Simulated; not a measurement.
## Band gap of AlGaP2 (zincblende [001] superlattice) from density functionals to GW

Wanted: a ladder of band gaps for AlGaP2 (zincblende [001] superlattice), from density functionals to G0W0.

Method: density functionals, hybrids and G0W0, plane waves, PAW.

Most raw output is cut from this account.

## (1) The structure

The cell holds 12 atoms: 3 Ga, 6 P and 3 Al. Its edges and angles: a = 3.830 Å, b = 3.830 Å, c = 16.219 Å, α = 90.0°, β = 90.0°, γ = 90.0°. It derives from GaP. Regions: GaP, 6 atoms (3 Ga and 3 P); AlP, 6 atoms (3 Al and 3 P). The structure's axis is c.

The structure was relaxed with LDA. The runs that relaxed it are not among those shown. The default PAW set here is soft_2. Its files were made with PBE.

## (2) LDA on the 6×6×2 mesh

Levels along a band path and on the mesh show where this functional puts the band edges.

This step: DFT, LDA, plane waves, PAW.

Input file input.yaml:

```yaml
crystal:
  lattice:
    - [3.8303724008, 0.0, 0.0]
    - [0.0, 3.8303724008, 0.0]
    - [0.0, 0.0, 16.2185947148]
  atoms:
    - { symbol: Ga, position: [0.0, 0.0, 0.042932529] }
    - { symbol: P, position: [0.5, 0.0, 0.1256594997] }
    - { symbol: Ga, position: [0.5, 0.5, 0.2083142228] }
    - { symbol: P, position: [0.0, 0.5, 0.2909689459] }
    - { symbol: Ga, position: [0.0, 0.0, 0.3736959166] }
    - { symbol: P, position: [0.5, 0.0, 0.4567228948] }
    - { symbol: Al, position: [0.5, 0.5, 0.5403833102] }
    - { symbol: P, position: [0.0, 0.5, 0.6243133087] }
    - { symbol: Al, position: [0.0, 0.0, 0.7083142228] }
    - { symbol: P, position: [0.5, 0.0, 0.7923151369] }
    - { symbol: Al, position: [0.5, 0.5, 0.8762451354] }
    - { symbol: P, position: [0.0, 0.5, 0.9599055508] }
kpoints:
  mp_grid: { grid: [6, 6, 2] }
  band_path:
    path:
      - [[0.0, 0.0, 0.0], [0.0, 0.5, 0.0], [0.5, 0.5, 0.0], [0.0, 0.0, 0.0], [0.0, 0.0, 0.5], [0.0, 0.5, 0.5], [0.5, 0.5, 0.5], [0.0, 0.0, 0.5]]
      - [[0.0, 0.5, 0.0], [0.0, 0.5, 0.5]]
      - [[0.5, 0.5, 0.0], [0.5, 0.5, 0.5]]
    npoints: 10
hamiltonian:
  xc: lda
scf:
  occupations: { method: fermi_dirac, width: 0.02 }
  n_extra_bands: 8
output:
  eigenvalues: true
  write_density: true
  write_potential: true
  elf: true
  volumetric_format: npy
```

The run is started by

```sh
> dft run input.yaml --threads 3 --pin off --max-ram 92160MiB --backend cuda --events-out ev --progress --plain --runs-dir out --devices 1 --max-vram 13GiB  # rebuilt from the run's record
```

Run time: 8.3 s. Hardware: 1 × NVIDIA H100 80GB HBM3 (shared by 6 runs) with 3 threads of AMD EPYC 7R13 (Zen 3), shared host; peak memory 1 GiB; 11 s of CPU time.

Numbers from this step:

| Item | Value |
| --- | --- |
| filled bands | 39 |
| gap | 1.324 eV |
| valence top at | Γ |
| conduction bottom at | Z |
| least direct gap | 1.341 eV |

Over mesh and path the gap is 1.324 eV, from k = Γ to k = (0.000, 0.000, 0.500). The least direct gap found is 1.341 eV, at k = Γ.

## (3) LDA+SOC on the 6×6×2 mesh

This run has two-component orbitals with spin-orbit coupling.

This step: DFT, LDA with spin-orbit coupling, plane waves, PAW.

input.yaml, the sections that differ from step 2:

```yaml
kpoints:
  mp_grid: { grid: [6, 6, 2] }
  band_path:
    path:
      - [0.0, 0.0, 0.0]
      - [0.0, 0.5, 0.0]
      - [0.5, 0.5, 0.0]
      - [0.0, 0.0, 0.5]
      - [0.0, 0.5, 0.5]
      - [0.5, 0.5, 0.5]
    npoints: 1
scf:
  occupations: { method: fixed }
  n_extra_bands: 16
magnetization:
  noncollinear: true
  spin_orbit: true
output:
  eigenvalues: true
# crystal, hamiltonian: as in step 2
```

Wall time 12 s (1 × NVIDIA H100 80GB HBM3 (shared by 6 runs) with 3 threads); peak memory 1.1 GiB.

This step gave:

- gap: 1.299 eV
- valence top at: Γ
- conduction bottom at: Z
- least direct gap: 1.315 eV

Over mesh and listed points the gap is 1.299 eV, from k = Γ to k = (0.000, 0.000, 0.500). The least direct gap found is 1.315 eV, at k = Γ. LDA+SOC against LDA: 1.299 − 1.324 = −0.025 eV, with the same mesh, set of files (read in its fully relativistic form for the spin-orbit run) and cutoff, and both edges at the same k points. The spin-orbit run sees mesh and listed points alone, so its gap is an upper bound: the coupling can move an edge off these points, the more so as this crystal has no centre of inversion, and the change over the zone, its sign included where it is small, is not known.

## (4) HSE06 on the 4×4×2 mesh

HSE06 mixes in a quarter of exact exchange at short range.

This step: DFT, HSE06, plane waves, PAW.

input.yaml: that of step 3 with these lines changed.

```diff
@@ -19,3 +19,3 @@
 kpoints:
-  mp_grid: { grid: [6, 6, 2] }
+  mp_grid: { grid: [4, 4, 2] }
   band_path:
@@ -30,9 +30,6 @@
 hamiltonian:
-  xc: lda
+  xc: hse06
 scf:
   occupations: { method: fixed }
-  n_extra_bands: 16
-magnetization:
-  noncollinear: true
-  spin_orbit: true
+  n_extra_bands: 8
 output:
```

Run time: 39 s. Hardware: 1 × NVIDIA H100 80GB HBM3 (shared by 6 runs) with 3 threads; peak memory 1.7 GiB.

This step gave:

```
gap                     : 2.142 eV
valence top at          : Γ
conduction bottom at    : Γ
least direct gap        : 2.142 eV
exact-exchange fraction : 0.25
```

Over mesh and listed points the gap is 2.142 eV, direct, at k = Γ. HSE06 against LDA: 2.142 − 1.324 = +0.818 eV. The runs also differ in mesh (6×6×2 and 4×4×2), and the conduction bottom lies at another k point, so how much of this comes from the functional alone is not known.

## (5) G0W0@LDA, 4×4×2 mesh, 710 empty bands, screening to 120 eV

G0W0 replaces the xc potential by a self-energy built once from the orbitals of the start. Levels are corrected in the window of bands that the input names, at points of the mesh.

This step: G0W0 on LDA, plane waves, PAW.

input.yaml: that of step 4 with these lines changed.

```diff
@@ -20,17 +20,11 @@
   mp_grid: { grid: [4, 4, 2] }
-  band_path:
-    path:
-      - [0.0, 0.0, 0.0]
-      - [0.0, 0.5, 0.0]
-      - [0.5, 0.5, 0.0]
-      - [0.0, 0.0, 0.5]
-      - [0.0, 0.5, 0.5]
-      - [0.5, 0.5, 0.5]
-    npoints: 1
 hamiltonian:
-  xc: hse06
+  xc: lda
 scf:
   occupations: { method: fixed }
-  n_extra_bands: 8
-output:
-  eigenvalues: true
+gw:
+  n_empty_bands: 710
+  ecut_chi: 120.0
+  qp_bands: [v4, c4]
+  qp_kpoints: band_edges
+  screening: { model: contour_deformation }
```

The job ended after 56 s (1 × NVIDIA H100 80GB HBM3 (shared by 6 runs) with 3 threads; peak memory 2.9 GiB).

Numbers from this step:

```yaml
bands_summed: 749
rpa_eps_infinity_on_this_mesh_eigenvalues: 9.138, 11.56, 11.56
plane_waves_in_the_screening_matrix: 713
g0w0_gap_over_the_corrected_points: 2.009 eV
k_of_the_valence_top: 0, 0, 0
k_of_the_conduction_bottom: 0, 0, 0
starting_gap_on_the_mesh: 1.309 eV
z_at_the_valence_top: 0.7666
z_at_the_conduction_bottom: 0.7886
least_direct_g0w0_gap_over_the_corrected_points: 2.009 eV
```

Over 7 of 12 irreducible mesh points the G0W0 gap is 2.009 eV, direct, at k = Γ. The LDA gap of this run on the mesh is 1.309 eV. Other states bound it: the two that bound the G0W0 gap lie 1.340 eV apart in LDA, so state for state the correction is 2.009 − 1.340 = +0.669 eV, while gap against gap it is 2.009 − 1.309 = +0.700 eV.

## (6) Gap and time by level

Each gap is the least one over the points named; times are wall times on shared hosts, not benchmarks. A G0W0 time includes the run's own self-consistent start. Runs with listed points see these and the mesh alone, so an edge that moves elsewhere is missed. Rows marked * are further runs, not shown as steps, whose inputs differ from the G0W0 step on the same start in the columns given; solver thresholds can differ too.

```tsv
level	mesh	files, cutoff	bands summed, screening	points	gap (eV)	valence top	conduction bottom	least direct gap (eV)	time
LDA	6×6×2	soft_2 PAW, 420 eV	-	mesh and path	1.324	Γ	(0.000, 0.000, 0.500)	1.341	8.3 s
LDA+SOC	6×6×2	soft_2 PAW, 420 eV	-	mesh and listed points	1.299	Γ	(0.000, 0.000, 0.500)	1.315	12 s
HSE06	4×4×2	soft_2 PAW, 420 eV	-	mesh and listed points	2.142	Γ	Γ	2.142	39 s
G0W0@LDA*	4×4×2	soft_2 PAW, 420 eV	218, 48 eV	7 of 12 irreducible mesh points	1.758	Γ	Γ	1.758	30 s
G0W0@LDA	4×4×2	soft_2 PAW, 420 eV	749, 120 eV	7 of 12 irreducible mesh points	2.009	Γ	Γ	2.009	56 s
```

## (7) Outcome

```yaml
lda_over_mesh_and_path: 1.324 eV
lda_soc_over_mesh_and_listed_points: 1.299 eV
hse06_over_mesh_and_listed_points: 2.142 eV
g0w0_lda_749_bands_4x4x2_over_7_of_12_irreducible_mesh_points: 2.009 eV
known_limits: finite bands, screening cutoff and k mesh; no spin-orbit coupling in G0W0; d shells not analysed
```

In words: The rows run from 1.299 eV (LDA+SOC) to 2.142 eV (HSE06). They differ in mesh, bands and screening cutoff of G0W0 and the points over which the gap was sought as well as in level, so only pairs that share these are like for like. LDA+SOC against LDA: 1.299 − 1.324 = −0.025 eV, with the same mesh, set of files (read in its fully relativistic form for the spin-orbit run) and cutoff, and both edges at the same k points. The spin-orbit run sees mesh and listed points alone, so its gap is an upper bound: the coupling can move an edge off these points, the more so as this crystal has no centre of inversion, and the change over the zone, its sign included where it is small, is not known. G0W0@LDA (749 bands, 4×4×2) moves the gap of its own start on the mesh by 2.009 − 1.309 = +0.700 eV, with other states at the edges (they lie 1.340 eV apart at the start). Both edges that LDA shows over mesh and path lie at k points where levels were corrected. G0W0 has the conduction bottom at another k point than that. Levels at other points were not corrected, so a lower G0W0 gap elsewhere in the zone is not ruled out. What spin-orbit coupling does to the G0W0 levels was not computed, so no sum with the G0W0 gap is formed. For G0W0@LDA: from 218 bands and 48 eV to 749 bands and 120 eV the gap moves by 2.009 − 1.758 = +0.251 eV; bands and screening cutoff rise together, so their parts are not told apart. Two runs can't test a law of convergence, so the limit is not known. The G0W0 runs are scalar-relativistic. One-shot GW is known to converge slowly in bands for compounds with shallow d shells. The cell holds Ga; the filling of the d shell and its place against the gap were not analysed here. No pair of G0W0 runs that differ in the mesh alone is shown (4×4×2 is a supercell whose nearest images lie 15 Å apart), so the error from the mesh is not known here. G0W0 is shown with one set of atomic data (soft_2 PAW), so the error from the files is not known here.

[Paths, hosts, dates, memory and timing lines, banners, echoed tables and standing remarks are left out of the program output.]

[Logs are printed without paths, hosts, clocks, repeated set-up lines and the standing remarks that a program may print on its own settings, such as how far it seeks lower states.]

[Runs of the session that timed out or met a known fault of the program may be left out.]

[Cells called generated may have been cut or substituted from an entry of the Crystallography Open Database or the Materials Project.]

[Hosts, paths, dates, database ids (printed as entryN), source tags and the programs' standing remarks are cut or masked in the printed files.]

[Where an RPA ε∞ is given, it is that of the G0W0 mesh and is not shown converged in it. Names of k-points follow the symmetry that the program found, which can be lower than the space group named. Band edges on a path are those of the sampled points; other points can move an edge, and change direct to indirect where valleys lie close.]

[Hybrid gaps are those of their k-mesh and are not shown converged in it.]
